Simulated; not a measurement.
# Ionisation potential and electron affinity of GeSe (puckered)

Wanted: ionisation potential and electron affinity of GeSe (puckered) from density functionals and G0W0.

Main program and level: unnamed code; density functionals and G0W0, plane waves, PAW, Coulomb interaction cut off across the vacuum.

## (1) The structure

The cell holds 8 atoms: 4 Ge and 4 Se. Its edges and angles: a = 4.333 Å, b = 3.921 Å, c = 39.400 Å, α = 90.0°, β = 90.0°, γ = 90.0°. Regions: layer 1, 4 atoms (2 Ge and 2 Se); layer 2, 4 atoms (2 Ge and 2 Se). Vacuum lies along c.

The structure was relaxed with PBE-D3(BJ). In the band run's own cell and settings the largest force is 0.05 eV/Å. The runs that relaxed it are not among those shown. The default PAW set here is soft_2. Its files were made with PBE. The Coulomb interaction is cut off across the vacuum.

## (2) PBE, 4×6×1 mesh

The cheap functional maps the bands first; the places of the edges decide which points the dearer methods must see.

This step: DFT, PBE, plane waves, PAW.

input.yaml

```yaml
crystal:
  lattice:
    - [4.3328930814, 0.0, 0.0]
    - [0.0, 3.9207818414, 0.0]
    - [0.0, 0.0, 39.4]
  atoms:
    - { symbol: Ge, position: [0.0985380178, 0.25, 0.3971905829] }
    - { symbol: Ge, position: [0.6020249308, 0.75, 0.463200595] }
    - { symbol: Se, position: [0.501841554, 0.75, 0.3989013717] }
    - { symbol: Se, position: [1.0033332058, 0.25, 0.4606778579] }
    - { symbol: Ge, position: [0.9014619822, 0.75, 0.6028094171] }
    - { symbol: Ge, position: [0.3979750692, 0.25, 0.536799405] }
    - { symbol: Se, position: [0.498158446, 0.25, 0.6010986283] }
    - { symbol: Se, position: [-0.0033332058, 0.75, 0.5393221421] }
  periodic: [true, true, false]
kpoints:
  mp_grid: { grid: [4, 6, 1] }
  band_path:
    path: [[0, 0, 0], [0.5, 0, 0], [0.5, 0.5, 0], [0, 0.5, 0], [0, 0, 0]]
    npoints: 10
hamiltonian:
  xc: pbe
scf:
  occupations: { method: fermi_dirac, width: 0.02 }
  n_extra_bands: 6
output:
  eigenvalues: true
  forces: true
  stress: true
  write_density: true
  write_potential: true
  elf: true
  volumetric_format: npy
```

Run with:

```bash
> dft run input.yaml --threads 3 --pin off --max-ram 92160MiB --backend cuda --events-out ev --progress --plain --runs-dir out --devices 1 --max-vram 13GiB
```

Numbers of over 12 decimals in the logs are rounded to 6 here.

Log:

```text
scf.n_extra_bands = 6 over 60 filled bands (N_el = 120.0): the run solves 66 bands
GPUs: using 1 of 1 available (devices: 1).
Engine: dft, x86_64-unknown-linux-gnu
Pseudopotentials: kind: paw
Pseudopotential: Ge, paw, valence charge 14, recommended cutoff 420 eV (normal), Ge.paw
Pseudopotential: Se, paw, valence charge 16, recommended cutoff 420 eV (normal), Se.paw
Functional definition: PBE
  parameter kappa = 0.804
  parameter beta = 0.066725
  exchange = pbe_x(kappa = kappa, mu = beta*pi^2/3)
  correlation = pbe_c(beta = beta)
device memory: the entry about to start is reckoned to put 6.6 GiB on a device that reports 35.9 GiB free (of which the cap on the GPU budget leaves the run 13.0 GiB)
GPU FFT provider: cuFFT
GPU libraries: cuBLAS 13.8.2, cuFFT 12.4.0, cuSOLVER 12.3.4
Crystal: 8 atoms, lattice volume = 669.340 Å³
Basis set: ecut = 420 eV, 13097 PW (Γ), exchange–correlation on 60×54×540 points (8 copies of the dense FFT grid, shifted against one another)
Bands: 66, of which v1, the nominal top of the filled ones, is band 60 counted from 1 (59 counted from 0)
Symmetry: 4 space group operations
Space group: P21/m (ITA 11), of the structure as read, at distance tolerance 8.7e-5 Å
k-points: 12 of 24
Non-local potential: Ge, projectors of the file, l = 0: 2, l = 1: 2, l = 2: 3, l = 3: 1
Non-local potential: Se, projectors of the file, l = 0: 2, l = 1: 2, l = 2: 3, l = 3: 1
PAW form: soft (Blöchl's): semilocal exchange-correlation on the pseudo side does not see the compensation charge
PAW one-centre angular grid: Ge, 590 points (default); XC on 64 Gauss nodes
PAW one-centre angular grid: Se, 590 points (default); XC on 64 Gauss nodes
Initial density: superposition of atomic densities (neutral atoms: chi_scale 0, normalization atom), corrected by the library's trained network
Initial wavefunctions: pseudopotential atomic-orbital guess
GPU buffer pool allocated for 218700 grid points (all kernels)
GPU transforms: local potential and band sums: pruned to the plane-wave sphere, on 30×27×270
Functional: x = pbe(κ = 0.804, μ = 0.219515), c = pbe(β = 0.066725)
SCF iter   1: F=—  HF=-39057.965851 eV  |F-HF|=—  |Δ(HF+E_count)|=         —  Δρ=1.06e-3  dr2=2.87e-2  ethr=1.77e-3  ⟨swp⟩=9.2  Hψ=3499  notcnv=0
preconditioner: auto → Resta (q_TF=auto, 2.049 Å⁻¹)  ε∞=2.2  [insulator: Δε(μ)=1.508 eV  Ē_g=8.125 eV  σ=0.020 eV  W_gap=1.00  n_scr=96 (ndim 8)  ℏωp=9.1 eV  f_vac=0.700  D(μ)=0.00/eV (n_scr^D=0)  ε∞_Penn≈2.2  vacuum switching on, ρ_ref=4.8e-3 e/Å³]
SCF iter   2: F=—  HF=-39057.955892 eV  |F-HF|=—  |Δ(HF+E_count)|=   9.96e-3  Δρ=6.57e-4  dr2=2.30e-2  ethr=2.39e-5  ⟨swp⟩=4.9  Hψ=2136  notcnv=0  defer=18
SCF iter   3: F=—  HF=-39057.954046 eV  |F-HF|=—  |Δ(HF+E_count)|=   1.85e-3  Δρ=4.02e-4  dr2=3.35e-3  ethr=1.91e-5  ⟨swp⟩=2.4  Hψ=953  notcnv=0  defer=18
SCF iter   4: F=—  HF=-39057.954177 eV  |F-HF|=—  |Δ(HF+E_count)|=   1.30e-4  Δρ=1.58e-4  dr2=3.71e-4  ethr=2.79e-6  ⟨swp⟩=2.8  Hψ=959  notcnv=0  defer=18
SCF iter   5: F=—  HF=-39057.954199 eV  |F-HF|=—  |Δ(HF+E_count)|=   2.20e-5  Δρ=4.58e-5  dr2=2.93e-5  ethr=3.10e-7  ⟨swp⟩=3.0  Hψ=1137  notcnv=0  defer=18
SCF iter   6: F=—  HF=-39057.954567 eV  |F-HF|=—  |Δ(HF+E_count)|=   3.68e-4  Δρ=1.36e-5  dr2=1.79e-6  ethr=2.45e-8  ⟨swp⟩=3.8  Hψ=1731  notcnv=0  defer=18
SCF iter   7: F=—  HF=-39057.954567 eV  |F-HF|=—  |Δ(HF+E_count)|=   4.39e-7  Δρ=5.14e-6  dr2=2.58e-7  ethr=1.49e-9  ⟨swp⟩=3.0  Hψ=1614  notcnv=0  defer=18
SCF iter   8: F=-39057.954568 eV  HF=-39057.954568 eV  |F-HF|=2.12e-8  |Δ(HF+E_count)|=   1.18e-7  Δρ=1.55e-6  dr2=2.30e-8  ethr=8.33e-11  ⟨swp⟩=21.8  Hψ=7980  notcnv=0
SCF 1 converged in 8 iterations: F = -39057.954568 eV  dr2 = 2.30e-8
[...]
device memory: the entry about to start is reckoned to put 4.9 GiB on a device that reports 36.5 GiB free (of which the cap on the GPU budget leaves the run 13.0 GiB)
NSCF: frozen V_eff on 41 k-points
SCF converged after 8 iterations
Free energy (F): -39057.954568 eV
Harris-Foulkes:  -39057.954568 eV  (|F-HF|=2.12e-8)
Internal energy: -39057.954568 eV  (E = F + TS)
E sigma→0 (E₀):  -39057.954568 eV
Fermi energy:    -4.191528 eV
--- Per-component energies (eV) ---
  E_band       = -3657.486770
  E_kinetic    = 909.102152
  E_local      = -504020.699634  (includes V_loc(G=0)·N_el)
  E_nonlocal   = -726.227984
  E_hartree    = 250583.255527
  E_xc         = -716.788710
  E_vxc        = -646.939912  (∫ρ·V_xc dr)
  E_paw        = -15704.729210  (= ΣΔE_a)
  E_vpaw       = -339.269250  (= ΣTr[D̂ρ^β])
  E_aug_tail   = -0.001186  (compensation charges beyond the density's cutoff)
  E_ewald      = 230618.134478
  E_smearing   = -0.000000  (= −TS)
  E_closure    = -0.000000  (closes the sum)
  Σ components = -39057.954568   (vs F -39057.954568, Δ=0.00e0)
--- Forces (eV/Å), atoms counted from 1 ---
  atom   1  Ge    -0.01416456    -0.00000000    -0.03583156
  atom   2  Ge    -0.01273132    -0.00000000    -0.05068256
  atom   3  Se     0.02087693     0.00000000    -0.03301613
  atom   4  Se     0.01925673     0.00000000    -0.01984910
  atom   5  Ge     0.01416456     0.00000000     0.03583156
  atom   6  Ge     0.01273132     0.00000000     0.05068256
  atom   7  Se    -0.02087693    -0.00000000     0.03301613
  atom   8  Se    -0.01925673    -0.00000000     0.01984910
  max |Σ_I F_I| component: 1.04e-17 eV/Å
--- 2D stress c σ (N/m, compression-positive) ---
        0.708526      -0.000000       0.000000
       -0.000000       1.020781       0.000000
        0.000000       0.000000       0.000000
  P = ½ c Tr σ = 0.8647 N/m
--- Band table (eV; the first three rows and the last of 12) ---
  k-point 0: bands = [... 56 lower, -6.3590, -6.1981, -5.2650, -4.9464, -3.4371, -2.1010, -1.9303 (-1.9303°), -1.8554 (-1.8554°), ... 2 higher]
  k-point 1: bands = [... 56 lower, -6.1104, -5.8653, -5.2507, -5.1224, -3.3062, -2.2103, -1.8523, -1.7669, ... 2 higher]
  k-point 2: bands = [... 56 lower, -5.8829, -5.7612, -5.3709, -5.2654, -3.4407, -3.1977, -2.8060, -2.5913, ... 2 higher]
  k-point 11: bands = [... 56 lower, -6.4312, -6.4312, -6.1654, -6.1654, -1.6164, -1.6164, -1.4821, -1.4821, ... 2 higher]
  ° read free of the cell's end (the report's vacuum.weakly_bound_levels)
```

Run time: 14 s. Hardware: 1 × NVIDIA H100 80GB HBM3 (shared by 6 runs) with 3 threads of AMD EPYC 7R13 (Zen 3), shared host; peak memory 1.3 GiB.

This step gave:

```yaml
filled_bands: 60
gap: 1.026 eV
valence_top_at: k = (0.400, 0.000, 0.000)
conduction_bottom_at: k = (0.400, 0.000, 0.000)
least_direct_gap: 1.026 eV
cell_height: 39.40 Å
thickness_between_outer_atoms: 8.101 Å
ionisation_potential_top_face: 4.548 eV
electron_affinity_top_face: 3.523 eV
```

The gap is direct, at (0.400, 0.000, 0.000).

Planar mean of the electrostatic potential energy against height above the sheet's middle:

```
height above the sheet's middle (Å)  planar mean of the electrostatic potential energy (eV)
                               -8.0                                                 -5.3e-4
                               -7.5                                                -0.00221
                               -7.0                                                -0.00913
                               -6.5                                                 -0.0395
                               -6.0                                                  -0.167
                               -5.5                                                  -0.735
                               -5.0                                                   -3.22
                               -4.5                                                   -9.86
                               -4.0                                                   -12.4
                               -3.5                                                   -9.74
                               -3.0                                                   -3.69
                               -2.5                                                   -3.82
                               -2.0                                                   -9.85
                               -1.5                                                   -12.5
                               -1.0                                                   -9.86
                               -0.5                                                   -3.29
                                0.0                                                   -1.38
                                0.5                                                   -3.29
                                1.0                                                   -9.86
                                1.5                                                   -12.5
                                2.0                                                   -9.85
                                2.5                                                   -3.82
                                3.0                                                   -3.69
                                3.5                                                   -9.74
                                4.0                                                   -12.4
                                4.5                                                   -9.86
                                5.0                                                   -3.22
                                5.5                                                  -0.735
                                6.0                                                  -0.167
                                6.5                                                 -0.0395
                                7.0                                                -0.00913
                                7.5                                                -0.00221
                                8.0                                                 -5.3e-4
```

## (3) HSE06, 4×6×1 mesh

HSE06 mixes in a quarter of exact exchange at short range. Exchange couples all pairs of k points, which makes a full band path dear, so levels are read on the mesh and at chosen points.

This step: DFT, HSE06, plane waves, PAW.

Changes to input.yaml since step 2:

```diff
@@ -18,8 +18,13 @@
   band_path:
-    path: [[0, 0, 0], [0.5, 0, 0], [0.5, 0.5, 0], [0, 0.5, 0], [0, 0, 0]]
-    npoints: 10
+    path:
+      - [0.0, 0.0, 0.0]
+      - [0.5, 0.0, 0.0]
+      - [0.5, 0.5, 0.0]
+      - [0.0, 0.5, 0.0]
+      - [0.4, 0.0, 0.0]
+    npoints: 1
 hamiltonian:
-  xc: pbe
+  xc: hse06
 scf:
-  occupations: { method: fermi_dirac, width: 0.02 }
+  occupations: { method: fixed }
   n_extra_bands: 6
@@ -27,7 +32 @@
   eigenvalues: true
-  forces: true
-  stress: true
-  write_density: true
-  write_potential: true
-  elf: true
-  volumetric_format: npy
```

Log:

```text
[...]
GPUs: using 1 of 1 available (devices: 1).
[...]
davidson cushion auto → on  (no smearing: the cushion is to keep the highest requested band from converging to the state above it; pin scf.eigensolver.cushion to override)
[...]
GPU FFT provider: cuFFT
GPU libraries: cuBLAS 13.8.2, cuFFT 12.4.0, cuSOLVER 12.3.4
Crystal: 8 atoms, lattice volume = 669.340 Å³
Basis set: ecut = 420 eV, 13097 PW (Γ)
Bands: 66, of which v1, the nominal top of the filled ones, is band 60 counted from 1 (59 counted from 0)
Symmetry: 4 space group operations
[...]
k-points: 12 of 24
[...]
GPU buffer pool allocated for 218700 grid points (all kernels)
[...]
SCF iter   1: F=—  HF=-39057.955159 eV  |F-HF|=—  |Δ(HF+E_count)|=         —  Δρ=1.10e-3  dr2=2.71e-2  ethr=1.77e-3  ⟨swp⟩=7.2  Hψ=3229  notcnv=0
[...]
NSCF: frozen V_eff on 5 k-points
hybrid SCF converged: 2 outer / 13 inner (+5 warm-up), last move |dexx| = 8.32e-6 eV, tail = 3.01e-7 eV
Stability not checked: this state was not tested for a lower state beside it, because the functional holds exact exchange (a hybrid, or Hartree-Fock), whose exchange loop this test does not read (fock_operator; see scf.lower_state_search)
Free energy (F): -39066.832539 eV
Frozen-core exchange: fock
[...]
Internal energy: -39066.832539 eV  (E = F + TS)
E sigma→0 (E₀):  -39066.832539 eV
Fermi energy:    -5.213281 eV
[...]
--- Band table (eV; the first three rows and the last of 12) ---
  k-point 0: bands = [... 56 lower, -6.9063, -6.7622, -5.7183, -5.3811, -3.2429, -1.8255, -1.6850, -1.6306, ... 2 higher]
  k-point 1: bands = [... 56 lower, -6.6292, -6.3137, -5.7057, -5.5632, -3.0880, -1.9332, -1.5175, -1.4572, ... 2 higher]
  k-point 2: bands = [... 56 lower, -6.3781, -6.2110, -5.8082, -5.6554, -3.2499, -2.9822, -2.5309, -2.3400, ... 2 higher]
  k-point 11: bands = [... 56 lower, -7.0217, -7.0217, -6.7342, -6.7342, -1.2774, -1.2774, -1.1547, -1.1547, ... 2 higher]
  the weakly bound empty levels are not read free of the cell's end (exact_exchange)
```

Elapsed: 81 s, on 1 × NVIDIA H100 80GB HBM3 (shared by 6 runs) with 3 threads; peak memory 2.5 GiB.

Numbers from this step:

```
gap                             : 1.493 eV
valence top at                  : k = (0.400, 0.000, 0.000)
conduction bottom at            : k = (0.400, 0.000, 0.000)
least direct gap                : 1.493 eV
cell height                     : 39.40 Å
thickness between outer atoms   : 8.101 Å
ionisation potential (top face) : 4.852 eV
electron affinity (top face)    : 3.359 eV
exact-exchange fraction         : 0.25
```

The gap stands +0.47 eV against PBE.

(Continued in part 2 of 2.)

[Paths, hosts, dates, memory and timing lines, banners, echoed tables and standing remarks are left out of the program output.]

[Logs are printed without paths, hosts, clocks, repeated set-up lines and the standing remarks that a program may print on its own settings, such as how far it seeks lower states.]

[Runs of the session that timed out or met a known fault of the program may be left out.]

[Cells called generated may have been cut or substituted from an entry of the Crystallography Open Database or the Materials Project.]

[Hosts, paths, dates, database ids (printed as entryN), source tags and the programs' standing remarks are cut or masked in the printed files.]
